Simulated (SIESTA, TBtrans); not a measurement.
**Transport through 5 atomic layers of ZnS(001), S-terminated, between Pd(100) leads (relaxed at zero bias, lead layers held)**

Aim: how much does the transmission of 5 atomic layers of ZnS(001), S-terminated, between Pd(100) leads (relaxed at zero bias, lead layers held) hang on the level of theory, and what does each level cost? The current runs along the third cell vector; the first and last atoms are layers of the leads.

Calculated with SIESTA 5.4.2 and TBtrans 5.4.2; PBE, numerical atomic orbitals (DZP), PseudoDojo norm-conserving files converted to PSML; other levels are named step by step, in the first sound run; inputs show where later runs differ.

In doubt: a PseudoDojo file used here is known to give poor structures and forces, which bears on pressures, cells, forces and phonons.

## Step 1: The structure

The cell holds 31 atoms: 26 Pd, 3 S and 2 Zn. Cell: a = 3.940 Å, b = 3.940 Å, c = 32.123 Å, α = 90.0°, β = 90.0°, γ = 90.0°. Regions: left electrode layer, 8 atoms (8 Pd); scattering region, 15 atoms (10 Pd, 3 S and 2 Zn); right electrode layer, 8 atoms (8 Pd). The structure's axis is c.

## Step 2: Relaxation with the leads held

The cell was put together by a script, and a conductance hangs on how the channel binds, so the channel relaxes first, in a cell of fixed length. The input lists the atoms that are held; the electrode layers are among them, since they must match the electrode run.

Input file RELAX.fdf:

```
SystemLabel RELAX
NumberOfAtoms 31
NumberOfSpecies 3
%block ChemicalSpeciesLabel
  1 46 Pd
  2 16 S
  3 30 Zn
%endblock ChemicalSpeciesLabel
LatticeConstant 1.0 Ang
%block LatticeVectors
  3.940000 0.000000 0.000000
  0.000000 3.940000 0.000000
  0.000000 0.000000 32.123127
%endblock LatticeVectors
AtomicCoordinatesFormat Ang
%block AtomicCoordinatesAndAtomicSpecies
  0.000000 0.000000 0.985000 1
  1.970000 1.970000 0.985000 1
  1.970000 0.000000 2.955000 1
  0.000000 1.970000 2.955000 1
  0.000000 0.000000 4.925000 1
  1.970000 1.970000 4.925000 1
  1.970000 0.000000 6.895000 1
  0.000000 1.970000 6.895000 1
  0.000000 0.000000 8.865000 1
  1.970000 1.970000 8.865000 1
  1.970000 0.000000 10.835000 1
  0.000000 1.970000 10.835000 1
  0.000000 0.000000 12.406464 2
  1.970000 0.000000 13.741514 3
  1.970000 1.970000 15.076564 2
  0.000000 1.970000 16.411613 3
  0.000000 0.000000 17.746663 2
  1.970000 0.000000 19.318127 1
  0.000000 1.970000 19.318127 1
  0.000000 0.000000 21.288127 1
  1.970000 1.970000 21.288127 1
  1.970000 0.000000 23.258127 1
  0.000000 1.970000 23.258127 1
  0.000000 0.000000 25.228127 1
  1.970000 1.970000 25.228127 1
  1.970000 0.000000 27.198127 1
  0.000000 1.970000 27.198127 1
  0.000000 0.000000 29.168127 1
  1.970000 1.970000 29.168127 1
  1.970000 0.000000 31.138127 1
  0.000000 1.970000 31.138127 1
%endblock AtomicCoordinatesAndAtomicSpecies
XC.Functional GGA
XC.Authors PBE
PAO.BasisSize DZP
PAO.EnergyShift 0.01 Ry
PAO.SplitNorm 0.15
Mesh.Cutoff 200 Ry
ElectronicTemperature 1200 K
Spin non-polarized
MaxSCFIterations 100
SCF.MustConverge false
SCF.DM.Tolerance 0.001
SCF.H.Tolerance 0.01 eV
SCF.Mixer.Method Pulay
SCF.Mixer.Weight 0.1
SCF.Mixer.History 8
WriteMullikenPop 1
%block kgrid.MonkhorstPack
  4 0 0 0.0
  0 4 0 0.0
  0 0 1 0.0
%endblock kgrid.MonkhorstPack
Diag.ParallelOverK true
MD.TypeOfRun Broyden
MD.Steps 14
MD.MaxForceTol 0.1 eV/Ang
MD.MaxDispl 0.15 Ang
Geometry.Must.Converge false
WriteForces true
WriteMDXmol true
%block Geometry.Constraints
  atom [1 -- 8]
  atom [24 -- 31]
%endblock Geometry.Constraints
```

Started as:

```
$ OMP_NUM_THREADS=1 mpirun -n 4 siesta RELAX.fdf > relax.out
```

What it wrote:

```text
[set-up: chosen lines alone; mixer, timer, moment and ruler lines and repeats of a warning are left out throughout]
                           *  WELCOME TO SIESTA  *
reinit: Reading from file RELAX.fdf
reinit: System Label: RELAX
Semicore shell(s) with  8 electrons included in the valence for Pd
Semicore shell(s) with  8 electrons included in the valence for Zn
%block PAO.Basis                 # Define Basis set
# WARNING: This information might be incomplete!
Pd                    5                    # Species label, number of l-shells
 n=4   0   1                         # n, l, Nzeta
   2.568
   1.000
 n=5   0   2                         # n, l, Nzeta
   7.504      5.540
   1.000      1.000
 n=4   1   1                         # n, l, Nzeta
   2.914
   1.000
 n=5   1   1                         # n, l, Nzeta
   7.504
   1.000
 n=4   2   2                         # n, l, Nzeta
   4.908      3.224
   1.000      1.000
S                     2                    # Species label, number of l-shells
 n=3   0   2                         # n, l, Nzeta
   4.449      3.085
   1.000      1.000
 n=3   1   2 P   1                   # n, l, Nzeta, Polarization, NzetaPol
   5.501      3.851
   1.000      1.000
Zn                    5                    # Species label, number of l-shells
 n=3   0   1                         # n, l, Nzeta
   2.063
   1.000
 n=4   0   2                         # n, l, Nzeta
   5.524      3.917
   1.000      1.000
 n=3   1   1                         # n, l, Nzeta
   2.281
   1.000
 n=4   1   1                         # n, l, Nzeta
   5.524
   1.000
 n=3   2   2                         # n, l, Nzeta
   3.525      2.132
   1.000      1.000
%endblock PAO.Basis
siesta: System type = bulk
initatomlists: Number of atoms, orbitals, and projectors:     31   571   558
redata: Spin configuration                          = none
redata: Mesh Cutoff                                 =   200.0000 Ry
redata: Max. number of SCF Iter                     =      100
Total number of electrons:   526.000000
siesta: k-grid: Number of k-points = 11
  [ 1 -- 8 ]
  [ 24 -- 31 ]
                        Begin Broyden opt. move =      0
Attempting to read DM from file... Failed...
InitMesh: MESH = 36 x 36 x 288 = 373248
InitMesh: Mesh cutoff (required, used) =   200.000   222.153 Ry
[...]
iscf     Eharris(eV)        E_KS(eV)     FreeEng(eV)     dDmax    Ef(eV) dHmax(eV)
   scf:    1   -83392.482273   -99917.552807   -99917.764936  1.942163 -3.411656731.585555
   scf:    2  1509334.158249   396184.656411   396184.166501419.513404  2.976773**********
   scf:    3  -125304.050662   -94597.933332   -94598.770218410.843869 -0.931778583.489704
   scf:    4   -89694.723249  -101731.711699  -101732.513730  8.115785 -3.009995578.613192
   scf:    5  -108178.548325  -107374.110125  -107375.260446  2.862808 -3.599877135.398005
   scf:    6  -104624.426809  -107271.908231  -107273.198897  1.394698 -4.208433179.224936
   scf:    7  -106174.872759  -107679.954229  -107681.495152  0.495755 -4.180761141.384417
   scf:    8  -104268.435002  -106571.062190  -106572.363779  0.565773 -3.853633264.033481
   scf:    9  -108291.660229  -107829.117030  -107830.657858  0.712358 -4.205879 98.835028
   scf:   10  -107514.710997  -107932.926945  -107934.409325  0.211291 -4.397996 68.995585
   scf:   11  -107857.772301  -107967.300811  -107968.812905  0.149016 -4.296592 55.929021
   scf:   12  -107969.798180  -107969.093246  -107970.594617  0.019654 -4.322220 51.855100
[... 86 or more further cycles, with the geometry moves between them ...]
   scf:    1  -108104.771887  -108105.645922  -108107.248315  0.013407 -4.821347  4.020573
   scf:    2   -67316.744264   -94534.544044   -94535.697639  5.492061 -2.682788773.632510
   scf:    3  -108086.324655  -108099.515026  -108101.122741  5.480613 -4.801898 16.971337
   scf:    4  -108085.303344  -108099.925628  -108101.533400  0.025808 -4.809185 17.662143
   scf:    5  -108105.566179  -108105.751253  -108107.356885  0.024328 -4.816193  3.799365
   scf:    6  -108106.230098  -108106.045893  -108107.651950  0.003912 -4.815901  1.840831
   scf:    7  -108106.108275  -108106.081593  -108107.687657  0.001445 -4.815792  1.466359
   scf:    8  -108106.114234  -108106.101650  -108107.707431  0.001227 -4.815735  1.019676
   scf:    9  -108106.132845  -108106.119112  -108107.724993  0.000689 -4.815324  0.672621
   scf:   10  -108106.136242  -108106.130947  -108107.737024  0.000851 -4.814669  0.205134
   scf:   11  -108106.131107  -108106.131921  -108107.738149  0.000597 -4.814165  0.053016
   scf:   12  -108106.131980  -108106.131992  -108107.738231  0.000134 -4.814080  0.005939
SCF Convergence by DM+H criterion
max |DM_out - DM_in|         :     0.0001340320
max |H_out - H_in|      (eV) :     0.0059389415
SCF cycle converged after 12 iterations
[...]
siesta: E_KS(eV) =          -108106.1320
[...]
Max    0.080958    constrained
[...]
outcoor: Relaxed atomic coordinates (Ang):
[...]
siesta: Final energy (eV):
siesta:  Band Struct. =  -17113.284476
siesta:       Kinetic =   37476.817574
siesta:       Hartree =   59501.824485
siesta:         Edftu =       0.000000
siesta:       Eso     =       0.000000
siesta:    Ext. field =       0.000000
siesta:         Exch. =  -15507.488578
siesta:         Corr. =    -935.839904
siesta:     Bulk bias =       0.000000
siesta:   Exch.-corr. =  -16443.328482
siesta:  Ion-electron = -159595.334006
siesta:       Ion-ion =  -29046.111562
siesta:       Ekinion =       0.000000
siesta: D3 dispersion =       0.000000
siesta:         Total = -108106.131992
siesta:         Fermi =      -4.814080
[...]
WARNING: BASIS_ENTHALPY and BASIS_HARRIS_ENTHALPY files are deprecated. They will be removed in future releases.
[...]
Mulliken Atomic Populations:
Atom #   charge [q] valence [e]  Species
     1     0.000747   17.999253  Pd
     2    -0.000805   18.000805  Pd
     3     0.000048   17.999952  Pd
     4     0.001028   17.998972  Pd
     5     0.001884   17.998116  Pd
     6     0.000527   17.999473  Pd
     7     0.002591   17.997409  Pd
     8     0.012817   17.987183  Pd
     9    -0.050079   18.050079  Pd
    10    -0.042464   18.042464  Pd
    11    -0.043950   18.043950  Pd
    12    -0.076670   18.076670  Pd
    13    -0.119255    6.119255  S
    14     0.505407   19.494593  Zn
    15    -0.383266    6.383266  S
    16     0.504913   19.495087  Zn
    17    -0.119145    6.119145  S
    18    -0.076325   18.076325  Pd
    19    -0.043821   18.043821  Pd
    20    -0.050603   18.050603  Pd
    21    -0.042042   18.042042  Pd
    22     0.012422   17.987578  Pd
    23     0.002903   17.997097  Pd
    24     0.001917   17.998083  Pd
    25     0.000562   17.999438  Pd
    26     0.000991   17.999009  Pd
    27     0.000367   17.999633  Pd
    28     0.000622   17.999378  Pd
    29    -0.000945   18.000945  Pd
    30    -0.000197   18.000197  Pd
    31    -0.000178   18.000178  Pd
--------------------
 Total    -0.000000
[...]
Job completed
Job completed
```

The job ended after 13 min (4 MPI ranks of Intel Xeon Platinum 8259CL at 2.50GHz (Skylake/Cascade Lake), shared host; peak memory 1.2 GiB).

Step by step:

```
step  energy less that of the first step (eV)
   1                                   0.0000
   2                                  -0.0433
   3                                  -0.1302
   4                                  -0.1439
```

The atoms that moved most (Å):

```
atom     dx     dy      dz  length
Pd12  0.000  0.000   0.102   0.102
Pd18  0.000  0.000  -0.101   0.101
Pd10  0.000  0.000  -0.036   0.036
Pd21  0.000  0.000   0.034   0.034
Pd11  0.000  0.000  -0.031   0.031
 S13  0.000  0.000  -0.031   0.031
 S17  0.000  0.000   0.031   0.031
Pd19  0.000  0.000   0.030   0.030
```

Final coordinates:

```xyz
31
Lattice="3.9400 0.0000 0.0000 0.0000 3.9400 0.0000 0.0000 0.0000 32.1231" Properties=species:S:1:pos:R:3 pbc="T T T"
Pd    0.0000    0.0000    0.9850
Pd    1.9700    1.9700    0.9850
Pd    1.9700    0.0000    2.9550
Pd    0.0000    1.9700    2.9550
Pd    0.0000    0.0000    4.9250
Pd    1.9700    1.9700    4.9250
Pd    1.9700    0.0000    6.8950
Pd    0.0000    1.9700    6.8950
Pd    0.0000    0.0000    8.8941
Pd    1.9700    1.9700    8.8294
Pd    1.9700    0.0000   10.8040
Pd    0.0000    1.9700   10.9368
S     0.0000    0.0000   12.3755
Zn    1.9700    0.0000   13.7530
S     1.9700    1.9700   15.0766
Zn    0.0000    1.9700   16.3990
S     0.0000    0.0000   17.7774
Pd    1.9700    0.0000   19.2167
Pd    0.0000    1.9700   19.3481
Pd    0.0000    0.0000   21.2602
Pd    1.9700    1.9700   21.3223
Pd    1.9700    0.0000   23.2634
Pd    0.0000    1.9700   23.2587
Pd    0.0000    0.0000   25.2281
Pd    1.9700    1.9700   25.2281
Pd    1.9700    0.0000   27.1981
Pd    0.0000    1.9700   27.1981
Pd    0.0000    0.0000   29.1681
Pd    1.9700    1.9700   29.1681
Pd    1.9700    0.0000   31.1381
Pd    0.0000    1.9700   31.1381
```

This step gave:

| Quantity | Value |
| --- | --- |
| free energy | -108107.7382 eV |
| Fermi energy | -4.814 eV |
| orbitals | 571 |
| largest force component on a free atom | 0.08096 eV/Å |
| geometry steps | 5 |

The path lists 4 of the run's 5 geometries; the energy of the last one is missing from the table. From the first geometry to the last the energy changes by -0.145 eV.

## Step 3: The electrode

This step: PBE, numerical atomic orbitals (DZP), PseudoDojo norm-conserving files converted to PSML; periodic bulk run (SIESTA 5.4.2).

System of this step: principal layer of the lead. The cell holds 8 atoms: 8 Pd. Its edges and angles: a = 3.940 Å, b = 3.940 Å, c = 7.880 Å, α = 90.0°, β = 90.0°, γ = 90.0°. The structure's axis is c.

First the electrode alone: a periodic run of one principal layer, saved for the self-energies. Its Fermi level is the reference for all that follows.

Input file ELEC.fdf:

```
SystemLabel ELEC
NumberOfAtoms 8
NumberOfSpecies 3
%block ChemicalSpeciesLabel
  1 46 Pd
  2 16 S
  3 30 Zn
%endblock ChemicalSpeciesLabel
LatticeConstant 1.0 Ang
%block LatticeVectors
  3.940000 0.000000 0.000000
  0.000000 3.940000 0.000000
  0.000000 0.000000 7.880000
%endblock LatticeVectors
AtomicCoordinatesFormat Ang
%block AtomicCoordinatesAndAtomicSpecies
  0.000000 0.000000 0.985000 1
  1.970000 1.970000 0.985000 1
  1.970000 0.000000 2.955000 1
  0.000000 1.970000 2.955000 1
  0.000000 0.000000 4.925000 1
  1.970000 1.970000 4.925000 1
  1.970000 0.000000 6.895000 1
  0.000000 1.970000 6.895000 1
%endblock AtomicCoordinatesAndAtomicSpecies
XC.Functional GGA
XC.Authors PBE
PAO.BasisSize DZP
PAO.EnergyShift 0.01 Ry
PAO.SplitNorm 0.15
Mesh.Cutoff 300 Ry
ElectronicTemperature 300 K
Spin non-polarized
MaxSCFIterations 200
SCF.MustConverge true
SCF.DM.Tolerance 0.0001
SCF.H.Tolerance 0.001 eV
SCF.Mixer.Method Pulay
SCF.Mixer.Weight 0.05
SCF.Mixer.History 10
WriteMullikenPop 1
%block kgrid.MonkhorstPack
  8 0 0 0.0
  0 8 0 0.0
  0 0 12 0.0
%endblock kgrid.MonkhorstPack
Diag.ParallelOverK true
TS.HS.Save true
TS.DE.Save true
```

Started as:

```
$ OMP_NUM_THREADS=1 mpirun -n 4 siesta ELEC.fdf > periodic.lead.out
```

What it wrote:

```text
[set-up: chosen lines alone; mixer, timer, moment and ruler lines and repeats of a warning are left out throughout]
                           *  WELCOME TO SIESTA  *
reinit: Reading from file ELEC.fdf
reinit: System Label: ELEC
Semicore shell(s) with  8 electrons included in the valence for Pd
Semicore shell(s) with  8 electrons included in the valence for Zn
%block PAO.Basis                 # Define Basis set
# WARNING: This information might be incomplete!
Pd                    5                    # Species label, number of l-shells
 n=4   0   1                         # n, l, Nzeta
   2.568
   1.000
 n=5   0   2                         # n, l, Nzeta
   7.504      5.540
   1.000      1.000
 n=4   1   1                         # n, l, Nzeta
   2.914
   1.000
 n=5   1   1                         # n, l, Nzeta
   7.504
   1.000
 n=4   2   2                         # n, l, Nzeta
   4.908      3.224
   1.000      1.000
S                     2                    # Species label, number of l-shells
 n=3   0   2                         # n, l, Nzeta
   4.449      3.085
   1.000      1.000
 n=3   1   2 P   1                   # n, l, Nzeta, Polarization, NzetaPol
   5.501      3.851
   1.000      1.000
Zn                    5                    # Species label, number of l-shells
 n=3   0   1                         # n, l, Nzeta
   2.063
   1.000
 n=4   0   2                         # n, l, Nzeta
   5.524      3.917
   1.000      1.000
 n=3   1   1                         # n, l, Nzeta
   2.281
   1.000
 n=4   1   1                         # n, l, Nzeta
   5.524
   1.000
 n=3   2   2                         # n, l, Nzeta
   3.525      2.132
   1.000      1.000
%endblock PAO.Basis
siesta: System type = bulk
initatomlists: Number of atoms, orbitals, and projectors:      8   152   144
redata: Spin configuration                          = none
redata: Mesh Cutoff                                 =   300.0000 Ry
redata: Max. number of SCF Iter                     =      200
Total number of electrons:   144.000000
siesta: k-grid: Number of k-points = 424
Attempting to read DM from file... Failed...
InitMesh: MESH = 48 x 48 x 90 = 207360
InitMesh: Mesh cutoff (required, used) =   300.000   360.524 Ry
[...]
iscf     Eharris(eV)        E_KS(eV)     FreeEng(eV)     dDmax    Ef(eV) dHmax(eV)
   scf:    1   -29450.066745   -29485.292288   -29485.331885  0.466571 -4.824968  2.659064
   scf:    2   -29486.029107   -29485.668581   -29485.708199  0.018758 -4.911695  2.321378
   scf:    3   -29487.309479   -29486.851104   -29486.894308  0.125806 -5.512921  0.027051
   scf:    4   -29486.844147   -29486.848241   -29486.892102  0.005801 -5.543916  0.088212
   scf:    5   -29486.850481   -29486.850116   -29486.894755  0.006351 -5.534620  0.002425
   scf:    6   -29486.848280   -29486.849372   -29486.894193  0.002843 -5.549142  0.050518
   scf:    7   -29486.850559   -29486.850156   -29486.894754  0.002949 -5.534422  0.003205
   scf:    8   -29486.850126   -29486.850141   -29486.894756  0.000171 -5.535404  0.000373
mix: Pulay -- inversion failed, > SVD [rank/size] 4 / 7
   scf:    9   -29486.850151   -29486.850146   -29486.894756  0.000036 -5.535517  0.000169
SCF Convergence by DM+H criterion
max |DM_out - DM_in|         :     0.0000364097
max |H_out - H_in|      (eV) :     0.0001686505
SCF cycle converged after 9 iterations
[...]
siesta: E_KS(eV) =           -29486.8501
[...]
Max    0.006461    constrained
[...]
siesta: Final energy (eV):
siesta:  Band Struct. =   -4726.572083
siesta:       Kinetic =    9874.526494
siesta:       Hartree =    5747.681125
siesta:         Edftu =       0.000000
siesta:       Eso     =       0.000000
siesta:    Ext. field =       0.000000
siesta:         Exch. =   -4340.853570
siesta:         Corr. =    -261.008607
siesta:     Bulk bias =       0.000000
siesta:   Exch.-corr. =   -4601.862176
siesta:  Ion-electron =  -22291.705190
siesta:       Ion-ion =  -18215.490399
siesta:       Ekinion =       0.000000
siesta: D3 dispersion =       0.000000
siesta:         Total =  -29486.850146
siesta:         Fermi =      -5.535517
[...]
WARNING: BASIS_ENTHALPY and BASIS_HARRIS_ENTHALPY files are deprecated. They will be removed in future releases.
[...]
Mulliken Atomic Populations:
Atom #   charge [q] valence [e]  Species
     1     0.000000   18.000000  Pd
     2     0.000000   18.000000  Pd
     3     0.000000   18.000000  Pd
     4     0.000000   18.000000  Pd
     5    -0.000000   18.000000  Pd
     6    -0.000000   18.000000  Pd
     7    -0.000000   18.000000  Pd
     8    -0.000000   18.000000  Pd
--------------------
 Total    -0.000000
[...]
Job completed
Job completed
```

Wall time 57 s (4 MPI ranks); peak memory 0.92 GiB.

This step gave:

| Quantity | Value |
| --- | --- |
| free energy | -29486.8948 eV |
| Fermi energy | -5.536 eV |
| orbitals | 152 |
| largest coupling past the next principal layer | 0 eV |

SIESTA lists orbital radii in bohr. The longest on the lead's atoms, 7.50 bohr, is 3.97 Å, so two such orbitals overlap up to 7.94 Å; the nearest atoms of layers two apart are 10.05 Å apart. The projectors of the pseudopotentials let the Hamiltonian reach a little farther than the overlap.

A principal layer may touch only the next one. The stored Hamiltonian has no element past the next layer.

[end of part 1 of 3]

[Logs are printed without paths, hosts, clocks, repeated set-up lines and the standing remarks that a program may print on its own settings, such as how far it seeks lower states.]

[Hosts, paths, dates, database ids (printed as entryN), source tags and the programs' standing remarks are cut or masked in the printed files.]

[The hand estimate by Mott's formula is printed only where it lies within 25 % of the full integral.]
